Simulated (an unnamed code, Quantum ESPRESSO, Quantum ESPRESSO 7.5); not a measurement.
# The work function of Li(100), 5 layers, one monolayer of Al on hollow sites, level by level

Wanted: work functions and the surface dipole of Li(100), 5 layers, one monolayer of Al on hollow sites at several levels, with their cost.

Main program and level: Quantum ESPRESSO 7.5; plane-wave DFT, PBE, GBRV ultrasoft pseudopotentials (geometry and cross-check by the unnamed code with PAW datasets; geometry under PBE).

## 1. Starting point

The cell holds 6 atoms: 5 Li and 1 Al. Its edges and angles: a = 3.490 Å, b = 3.490 Å, c = 25.980 Å, α = 90.0°, β = 90.0°, γ = 90.0°. It derives from Li. Vacuum lies along c.

## 2. Relaxation with the unnamed code

The geometry comes first, from a plane-wave PAW code, so that the later runs on this slab share one structure.

input.yaml reads:

```yaml
crystal:
  lattice:
    - [3.49, 0.0, 0.0]
    - [0.0, 3.49, 0.0]
    - [0.0, 0.0, 25.98]
  atoms:
    - { symbol: Li, position: [0.0, 0.0, 0.3194765204] }
    - { symbol: Li, position: [0.5, 0.5, 0.386643572] }
    - { symbol: Li, position: [0.0, 0.0, 0.4538106236] }
    - { symbol: Li, position: [0.5, 0.5, 0.5209776751] }
    - { symbol: Li, position: [0.0, 0.0, 0.5881447267] }
    - { symbol: Al, position: [0.5, 0.5, 0.6153620778] }
kpoints:
  mp_grid: { grid: [8, 8, 1] }
hamiltonian:
  xc: pbe
scf:
  occupations: { method: fermi_dirac, width: 0.1 }
  convergence: { dr2_threshold: 1.0e-08 }
efield:
  axis: 3
  dipole_correction: true
  ramp_position: 0.97
  ramp_width: 0.04
relax:
  f_tol: 0.01
  constraints: [{ sites: [0, 1, 2] }]
output:
  write_potential: true
  write_density: true
  volumetric_format: npy
```

Run with:

```sh
dft run input.yaml --threads 2 --pin off --max-ram 4096MiB --backend cpu --events-out ev --progress --plain --runs-dir out
```

Numbers of over 12 decimals in the logs are rounded to 6 here.

Log:

```text
Engine: dft, aarch64-unknown-linux-gnu
Pseudopotentials: kind: paw
Pseudopotential: Li, paw, valence charge 3, recommended cutoff 420 eV (normal), Li.paw
Pseudopotential: Al, paw, valence charge 3, recommended cutoff 420 eV (normal), Al.paw
Functional definition: PBE
  parameter kappa = 0.804
  parameter beta = 0.066725
  exchange = pbe_x(kappa = kappa, mu = beta*pi^2/3)
  correlation = pbe_c(beta = beta)
Crystal: 6 atoms, lattice volume = 316.439 Å³
Basis set: ecut = 420 eV, 6131 PW (Γ), exchange–correlation on 48×48×360 points (8 copies of the dense FFT grid, shifted against one another)
Bands: 15, of which v1, the nominal top of the filled ones, is band 9 counted from 1 (8 counted from 0)
Symmetry: 8 space group operations
Space group: P4mm (ITA 99), of the structure as read, at distance tolerance 6.8e-5 Å
k-points: 15 of 64
Non-local potential: Li, projectors of the file, l = 0: 3, l = 1: 2, l = 2: 1
Non-local potential: Al, projectors of the file, l = 0: 2, l = 1: 2, l = 2: 1
PAW form: soft (Blöchl's): semilocal exchange-correlation on the pseudo side does not see the compensation charge
PAW one-centre angular grid: Li, 110 points (default); XC on 64 Gauss nodes
PAW one-centre angular grid: Al, 110 points (default); XC on 64 Gauss nodes
Initial density: superposition of atomic densities (neutral atoms: chi_scale 0, normalization atom), corrected by the library's trained network
Initial wavefunctions: pseudopotential atomic-orbital guess
Functional: x = pbe(κ = 0.804, μ = 0.219515), c = pbe(β = 0.066725)
SCF iter   1: F=—  HF=-1559.547932 eV  |F-HF|=—  |Δ(HF+E_count)|=         —  Δρ=2.81e-3  dr2=1.29e0  ethr=1.77e-3  p=-0.106 e·Å  D=-6.07e-2 V/Å  ΔV_dip=1.58 eV  dr2_dipole=6.23e-1  V_vac-E_F(+/−)=4.28/2.70 eV  ⟨swp⟩=9.2  Hψ=1702  notcnv=0
efield: sawtooth ramp at fractional position 0.9700 (set: `efield.ramp_position`, or a place that a band, a saddle search or an elastic batch's reference lends), width 0.0400; the density the first Hamiltonian is built on has a dipole p = -0.106 e·Å; the dipole correction subtracts the counter field D = -6.07e-2 V/Å, which shifts the + side's vacuum level by +1.58 eV against the − side's; the planar-averaged density in the ramp window peaks in size at 9.7e-6 e/Å³
preconditioner: auto → LDOS  [metal: Δε(μ)=0.066 eV  Ē_g=4.188 eV  σ=0.100 eV  W_gap=0.16  n_scr=12 (ndim 8)  ℏωp=5.9 eV  f_vac=0.521  D(μ)=3.12/eV (n_scr^D=10)  β→1.0]
SCF iter   2: F=—  HF=-1559.508758 eV  |F-HF|=—  |Δ(HF+E_count)|=   3.92e-2  Δρ=6.81e-4  dr2=3.83e-3  ethr=1.77e-3  p=-0.086 e·Å  D=-4.94e-2 V/Å  ΔV_dip=1.28 eV  dr2_dipole=5.66e-4  V_vac-E_F(+/−)=4.19/2.91 eV  ⟨swp⟩=1.5  Hψ=361  notcnv=0
SCF iter   3: F=—  HF=-1559.509819 eV  |F-HF|=—  |Δ(HF+E_count)|=   1.06e-3  Δρ=1.52e-4  dr2=3.00e-4  ethr=2.13e-5  p=-0.087 e·Å  D=-4.96e-2 V/Å  ΔV_dip=1.29 eV  dr2_dipole=5.22e-6  V_vac-E_F(+/−)=4.18/2.90 eV  ⟨swp⟩=1.9  Hψ=275  notcnv=0
SCF iter   4: F=—  HF=-1559.509873 eV  |F-HF|=—  |Δ(HF+E_count)|=   5.40e-5  Δρ=5.18e-5  dr2=2.99e-5  ethr=1.66e-6  p=-0.087 e·Å  D=-4.99e-2 V/Å  ΔV_dip=1.30 eV  dr2_dipole=6.25e-6  V_vac-E_F(+/−)=4.18/2.89 eV  ⟨swp⟩=1.5  Hψ=246  notcnv=0
SCF iter   5: F=—  HF=-1559.509896 eV  |F-HF|=—  |Δ(HF+E_count)|=   2.24e-5  Δρ=1.44e-5  dr2=1.21e-6  ethr=1.66e-7  p=-0.087 e·Å  D=-4.99e-2 V/Å  ΔV_dip=1.30 eV  dr2_dipole=7.72e-8  V_vac-E_F(+/−)=4.18/2.88 eV  ⟨swp⟩=2.1  Hψ=272  notcnv=0
SCF iter   6: F=—  HF=-1559.509899 eV  |F-HF|=—  |Δ(HF+E_count)|=   3.40e-6  Δρ=3.99e-6  dr2=1.07e-7  ethr=6.71e-9  p=-0.087 e·Å  D=-5.00e-2 V/Å  ΔV_dip=1.30 eV  dr2_dipole=5.03e-11  V_vac-E_F(+/−)=4.18/2.88 eV  ⟨swp⟩=2.0  Hψ=290  notcnv=0
SCF iter   7: F=-1559.509899 eV  HF=-1559.509899 eV  |F-HF|=7.86e-9  |Δ(HF+E_count)|=   1.48e-7  Δρ=8.93e-7  dr2=9.05e-9  ethr=5.56e-11  p=-0.087 e·Å  D=-5.00e-2 V/Å  ΔV_dip=1.30 eV  dr2_dipole=3.42e-10  V_vac-E_F(+/−)=4.18/2.88 eV  ⟨swp⟩=8.7  Hψ=1146  notcnv=0
SCF 1 converged in 7 iterations: F = -1559.509899 eV  dr2 = 9.05e-9
  greatest PAW one-centre occupation: 1.000 electrons in one spin orbital (limit 2), on the Li atom at site 4 (counted from 0), in its partial waves of l = 0
relax step   1: F+E_penalty+E_count = -1559.50989911 eV  Δ(F+E_penalty+E_count) = +0.000e0 eV  max|allowed force component| = 1.036e0 eV/Å  Δτ_max = 0.0000 Å  (7 SCF iters, accepted)
Initial density: handed on by an earlier stage of this run
Initial wavefunctions: those handed on with the density
SCF iter   1: F=—  HF=-1559.750481 eV  |F-HF|=—  |Δ(HF+E_count)|=         —  Δρ=2.88e-3  dr2=6.87e-1  ethr=3.10e-3  p=-0.087 e·Å  D=-5.00e-2 V/Å  ΔV_dip=1.30 eV  dr2_dipole=2.33e-1  V_vac-E_F(+/−)=4.11/2.81 eV  ⟨swp⟩=4.6  Hψ=943  notcnv=0
efield: sawtooth ramp at fractional position 0.9700 (set: `efield.ramp_position`, or a place that a band, a saddle search or an elastic batch's reference lends), width 0.0400; the density the first Hamiltonian is built on has a dipole p = -0.087 e·Å; the dipole correction subtracts the counter field D = -5.00e-2 V/Å, which shifts the + side's vacuum level by +1.30 eV against the − side's; the planar-averaged density in the ramp window peaks in size at 1.1e-6 e/Å³
preconditioner: auto → LDOS  [metal: Δε(μ)=0.073 eV  Ē_g=4.127 eV  σ=0.100 eV  W_gap=0.18  n_scr=12 (ndim 8)  ℏωp=5.9 eV  f_vac=0.516  D(μ)=2.85/eV (n_scr^D=10)  β→1.0]
SCF iter   2: F=—  HF=-1559.710518 eV  |F-HF|=—  |Δ(HF+E_count)|=   4.00e-2  Δρ=1.59e-3  dr2=7.96e-2  ethr=3.10e-3  p=-0.081 e·Å  D=-4.63e-2 V/Å  ΔV_dip=1.20 eV  dr2_dipole=2.37e-2  V_vac-E_F(+/−)=4.12/2.91 eV  ⟨swp⟩=1.4  Hψ=357  notcnv=0
SCF iter   3: F=—  HF=-1559.708185 eV  |F-HF|=—  |Δ(HF+E_count)|=   2.33e-3  Δρ=3.04e-4  dr2=3.15e-3  ethr=4.42e-4  p=-0.081 e·Å  D=-4.64e-2 V/Å  ΔV_dip=1.20 eV  dr2_dipole=7.44e-4  V_vac-E_F(+/−)=4.08/2.87 eV  ⟨swp⟩=1.7  Hψ=245  notcnv=0
SCF iter   4: F=—  HF=-1559.708103 eV  |F-HF|=—  |Δ(HF+E_count)|=   8.18e-5  Δρ=6.49e-5  dr2=2.63e-5  ethr=1.75e-5  p=-0.081 e·Å  D=-4.65e-2 V/Å  ΔV_dip=1.21 eV  dr2_dipole=4.38e-6  V_vac-E_F(+/−)=4.08/2.87 eV  ⟨swp⟩=1.1  Hψ=227  notcnv=0
SCF iter   5: F=—  HF=-1559.708144 eV  |F-HF|=—  |Δ(HF+E_count)|=   4.09e-5  Δρ=1.36e-5  dr2=1.28e-6  ethr=1.46e-7  p=-0.082 e·Å  D=-4.68e-2 V/Å  ΔV_dip=1.22 eV  dr2_dipole=1.64e-7  V_vac-E_F(+/−)=4.09/2.87 eV  ⟨swp⟩=2.0  Hψ=296  notcnv=0
SCF iter   6: F=—  HF=-1559.708152 eV  |F-HF|=—  |Δ(HF+E_count)|=   8.20e-6  Δρ=2.56e-6  dr2=5.95e-8  ethr=7.09e-9  p=-0.082 e·Å  D=-4.68e-2 V/Å  ΔV_dip=1.22 eV  dr2_dipole=1.38e-8  V_vac-E_F(+/−)=4.09/2.87 eV  ⟨swp⟩=2.1  Hψ=290  notcnv=0
[...]
preconditioner: auto → LDOS  [metal: Δε(μ)=0.054 eV  Ē_g=4.099 eV  σ=0.100 eV  W_gap=0.13  n_scr=12 (ndim 8)  ℏωp=5.9 eV  f_vac=0.508  D(μ)=2.88/eV (n_scr^D=10)  β→1.0]
SCF iter   2: F=—  HF=-1559.748214 eV  |F-HF|=—  |Δ(HF+E_count)|=   1.39e-2  Δρ=7.84e-4  dr2=2.79e-3  ethr=6.85e-4  p=-0.080 e·Å  D=-4.59e-2 V/Å  ΔV_dip=1.19 eV  dr2_dipole=2.59e-5  V_vac-E_F(+/−)=4.07/2.88 eV  ⟨swp⟩=1.9  Hψ=270  notcnv=0
SCF iter   3: F=—  HF=-1559.748850 eV  |F-HF|=—  |Δ(HF+E_count)|=   6.36e-4  Δρ=2.03e-4  dr2=9.54e-4  ethr=1.55e-5  p=-0.079 e·Å  D=-4.51e-2 V/Å  ΔV_dip=1.17 eV  dr2_dipole=5.04e-5  V_vac-E_F(+/−)=4.05/2.87 eV  ⟨swp⟩=2.0  Hψ=317  notcnv=0
SCF iter   4: F=—  HF=-1559.748788 eV  |F-HF|=—  |Δ(HF+E_count)|=   6.20e-5  Δρ=5.93e-5  dr2=9.07e-5  ethr=5.30e-6  p=-0.079 e·Å  D=-4.54e-2 V/Å  ΔV_dip=1.18 eV  dr2_dipole=4.18e-6  V_vac-E_F(+/−)=4.05/2.87 eV  ⟨swp⟩=1.5  Hψ=235  notcnv=0
SCF iter   5: F=—  HF=-1559.748773 eV  |F-HF|=—  |Δ(HF+E_count)|=   1.57e-5  Δρ=1.24e-5  dr2=3.30e-6  ethr=5.04e-7  p=-0.079 e·Å  D=-4.54e-2 V/Å  ΔV_dip=1.18 eV  dr2_dipole=4.11e-7  V_vac-E_F(+/−)=4.05/2.87 eV  ⟨swp⟩=1.7  Hψ=239  notcnv=0
SCF iter   6: F=—  HF=-1559.748776 eV  |F-HF|=—  |Δ(HF+E_count)|=   3.71e-6  Δρ=1.51e-6  dr2=2.57e-8  ethr=1.84e-8  p=-0.079 e·Å  D=-4.54e-2 V/Å  ΔV_dip=1.18 eV  dr2_dipole=6.96e-10  V_vac-E_F(+/−)=4.05/2.87 eV  ⟨swp⟩=2.1  Hψ=284  notcnv=0
SCF iter   7: F=-1559.748776 eV  HF=-1559.748776 eV  |F-HF|=1.26e-9  |Δ(HF+E_count)|=   2.10e-8  Δρ=3.32e-7  dr2=9.19e-10  ethr=5.56e-11  p=-0.079 e·Å  D=-4.54e-2 V/Å  ΔV_dip=1.18 eV  dr2_dipole=4.06e-12  V_vac-E_F(+/−)=4.05/2.87 eV  ⟨swp⟩=8.5  Hψ=1133  notcnv=0
SCF 3 converged in 7 iterations: F = -1559.748776 eV  dr2 = 9.19e-10
  greatest PAW one-centre occupation: 1.000 electrons in one spin orbital (limit 2), on the Li atom at site 0 (counted from 0), in its partial waves of l = 0
relax step   3: F+E_penalty+E_count = -1559.74877628 eV  Δ(F+E_penalty+E_count) = -4.062e-2 eV  max|allowed force component| = 2.622e-2 eV/Å  Δτ_max = 0.2000 Å  (7 SCF iters, accepted)
[...]
relax step   4: F+E_penalty+E_count = -1559.74932154 eV  Δ(F+E_penalty+E_count) = -5.453e-4 eV  max|allowed force component| = 1.239e-2 eV/Å  Δτ_max = 0.0343 Å  (6 SCF iters, accepted)
SCF iter   1: F=—  HF=-1559.749553 eV  |F-HF|=—  |Δ(HF+E_count)|=         —  Δρ=1.63e-4  dr2=1.53e-3  ethr=5.93e-5  p=-0.080 e·Å  D=-4.56e-2 V/Å  ΔV_dip=1.19 eV  dr2_dipole=1.51e-4  V_vac-E_F(+/−)=4.06/2.87 eV  ⟨swp⟩=2.1  Hψ=598  notcnv=0
efield: sawtooth ramp at fractional position 0.9700 (set: `efield.ramp_position`, or a place that a band, a saddle search or an elastic batch's reference lends), width 0.0400; the density the first Hamiltonian is built on has a dipole p = -0.080 e·Å; the dipole correction subtracts the counter field D = -4.56e-2 V/Å, which shifts the + side's vacuum level by +1.19 eV against the − side's; the planar-averaged density in the ramp window peaks in size at 1.2e-6 e/Å³
preconditioner: auto → LDOS  [metal: Δε(μ)=0.051 eV  Ē_g=4.113 eV  σ=0.100 eV  W_gap=0.13  n_scr=12 (ndim 8)  ℏωp=5.9 eV  f_vac=0.507  D(μ)=2.92/eV (n_scr^D=10)  β→1.0]
SCF iter   2: F=—  HF=-1559.749415 eV  |F-HF|=—  |Δ(HF+E_count)|=   1.38e-4  Δρ=5.03e-5  dr2=1.45e-5  ethr=8.50e-6  p=-0.080 e·Å  D=-4.57e-2 V/Å  ΔV_dip=1.19 eV  dr2_dipole=5.95e-7  V_vac-E_F(+/−)=4.06/2.87 eV  ⟨swp⟩=1.0  Hψ=345  notcnv=0
SCF iter   3: F=—  HF=-1559.749402 eV  |F-HF|=—  |Δ(HF+E_count)|=   1.29e-5  Δρ=1.23e-5  dr2=1.85e-6  ethr=8.04e-8  p=-0.080 e·Å  D=-4.56e-2 V/Å  ΔV_dip=1.19 eV  dr2_dipole=2.03e-7  V_vac-E_F(+/−)=4.06/2.87 eV  ⟨swp⟩=2.1  Hψ=295  notcnv=0
SCF iter   4: F=—  HF=-1559.749402 eV  |F-HF|=—  |Δ(HF+E_count)|=   4.19e-7  Δρ=4.10e-6  dr2=2.63e-7  ethr=1.03e-8  p=-0.080 e·Å  D=-4.56e-2 V/Å  ΔV_dip=1.19 eV  dr2_dipole=4.65e-9  V_vac-E_F(+/−)=4.06/2.87 eV  ⟨swp⟩=1.5  Hψ=239  notcnv=0
SCF iter   5: F=-1559.749402 eV  HF=-1559.749402 eV  |F-HF|=2.82e-9  |Δ(HF+E_count)|=   9.26e-8  Δρ=9.42e-7  dr2=7.46e-9  ethr=5.56e-11  p=-0.080 e·Å  D=-4.56e-2 V/Å  ΔV_dip=1.18 eV  dr2_dipole=1.70e-10  V_vac-E_F(+/−)=4.06/2.87 eV  ⟨swp⟩=7.3  Hψ=1222  notcnv=0
SCF 5 converged in 5 iterations: F = -1559.749402 eV  dr2 = 7.46e-9
relax step   5: F+E_penalty+E_count = -1559.74940201 eV  Δ(F+E_penalty+E_count) = -8.048e-5 eV  max|allowed force component| = 1.173e-3 eV/Å  Δτ_max = 0.0144 Å  (5 SCF iters, accepted)
NSCF: frozen V_eff on 15 k-points
the band table was solved once a step of the walk had ended and its energy, with any forces and stress, was formed, with the checks that follow a solve (1704 applications of the Hamiltonian). They found nothing against the state; the energy, forces and stress were not computed again (output.eigenvalues in the input reference)
WARN: The input density's exchange-correlation potential varies sharply where the density is thin. Do not read a vacuum level from v_tot or v_xc, or from such a field of the output density. On a cell that repeats whose density bears no net charge and no dipole along the vacuum's axis use v_es (v_loc + v_h of the components); under efield.dipole_correction with no amplitude use v_es + v_field, which holds any external [...]
SCF converged after 5 iterations
Free energy (F): -1559.749402 eV
Harris-Foulkes:  -1559.749402 eV  (|F-HF|=2.82e-9)
Internal energy: -1559.654706 eV  (E = F + TS)
E sigma→0 (E₀):  -1559.702054 eV
Entropy (-TS):   -0.094696 eV (-15.783 meV/atom)
Fermi energy:    -1.368905 eV
Dipole field:    D = -0.045619 V/Å  (p = -0.079776 e·Å, saw-weighted, corrected)
Work function:   Φ+ = 4.0599 eV   Φ− = 2.8748 eV
Levels:          The Fermi level and band energies are counted from a zero that moves with the ramp; work functions are not
--- Per-component energies (eV) ---
  E_band       = -507.950909
  E_kinetic    = 123.368092
  E_local      = -4690.012285  (includes V_loc(G=0)·N_el)
  E_nonlocal   = -155.401561
  E_hartree    = 2185.240149
  E_xc         = -86.918970
  E_vxc        = -89.516390  (∫ρ·V_xc dr)
  E_paw        = -572.127864  (= ΣΔE_a)
  E_vpaw       = -66.699253  (= ΣTr[D̂ρ^β])
  E_aug_tail   = 0.000062  (compensation charges beyond the density's cutoff)
  E_efield     = 0.001820  (sawtooth field / dipole correction)
  E_vefield    = -0.170300  (∫n·V_field dr)
  E_ewald      = 1636.195850
  E_smearing   = -0.094696  (= −TS)
  E_closure    = -0.000000  (closes the sum)
  Σ components = -1559.749402   (vs F -1559.749402, Δ=0.00e0)
--- Forces (eV/Å), atoms counted from 1 ---
  atom   1  Li    -0.00000000     0.00000000    -0.00917302
  atom   2  Li    -0.00000000     0.00000000     0.08612845
  atom   3  Li    -0.00000000     0.00000000    -0.07924664
  atom   4  Li     0.00000000     0.00000000     0.00039871
  atom   5  Li     0.00000000     0.00000000     0.00117273
  atom   6  Al    -0.00000000     0.00000000     0.00074428
  max |Σ_I F_I| component: 2.45e-5 eV/Å
--- Band table (eV; the first three rows and the last of 15) ---
  k-point 0: bands = [... 5 lower, -7.6048, -4.6100, -3.7577, -2.6096, -1.2374, 0.2603, 1.4504, 2.1203, ... 2 higher]
  k-point 1: bands = [... 5 lower, -7.4450, -4.4636, -3.6090, -2.4664, -1.1031, 0.3878, 0.9818, 1.6079, ... 2 higher]
  k-point 2: bands = [... 5 lower, -6.9805, -4.0235, -3.1651, -2.0681, -1.1069, -0.6157, 0.4647, 1.1488, ... 2 higher]
  k-point 14: bands = [... 5 lower, -3.3540, -2.4041, -2.4041, -0.6992, -0.6992, 0.5746, 0.5746, 0.9481, ... 2 higher]
--- Relaxed structure (5 steps of the walk, 5 accepted, 0 SCFs on fresh bases) ---
  F+E_penalty+E_count = -1559.74940201 eV   max|allowed force component| = 1.173e-3 eV/Å
  atoms:
    - { symbol: Li, position: [0.0, 0.0, 0.3194765204] }
    - { symbol: Li, position: [0.5, 0.5, 0.386643572] }
    - { symbol: Li, position: [0.0, 0.0, 0.4538106236] }
    - { symbol: Li, position: [0.5, 0.5, 0.517632] }
    - { symbol: Li, position: [0, 0.0, 0.582523] }
    - { symbol: Al, position: [0.5, 0.5, 0.630994] }
```

Elapsed: 12 s, on 2 threads of Arm Neoverse V1, shared host; peak memory 0.43 GiB.

Step by step:

```tsv
step	energy less that of the first step (eV)	largest force component (eV/Å)
1	0.0000	1.0357
2	-0.1983	0.3778
3	-0.2389	0.0262
4	-0.2394	0.0124
5	-0.2395	0.0012
```

Forces are held to the 8 operations that the run works with; a distortion that breaks them can't arise in this run.

The atoms that moved most (Å):

```tsv
atom	dx	dy	dz	length
Al6	0.000	0.000	0.406	0.406
Li5	0.000	0.000	-0.146	0.146
Li4	0.000	0.000	-0.087	0.087
```

The relaxation lowers the energy by 40 meV an atom. Held were the atoms numbered 1, 2 and 3; the forces quoted are those on the free ones.

This step gave:

```
free energy                     : -1559.7494 eV
energy at zero smearing         : -1559.7021 eV
smearing term TS                : 0.09470 eV
Fermi energy                    : -1.369 eV
symmetry operations             : 8
work function of the upper face : 4.060 eV
work function of the lower face : 2.875 eV
dipole along the normal         : -0.07978 e·Å
```

(Part 1 of 6 ends here.)

[Logs are printed without paths, hosts, clocks, repeated set-up lines and the standing remarks that a program may print on its own settings, such as how far it seeks lower states.]

[Hosts, paths, dates, database ids (printed as entryN), source tags and the programs' standing remarks are cut or masked in the printed files.]

[Maps of the electrostatic potential energy from the unnamed code leave out the sawtooth potential of an applied field or a dipole correction, so their vacuum need not be flat; planar profiles and work functions include it.]
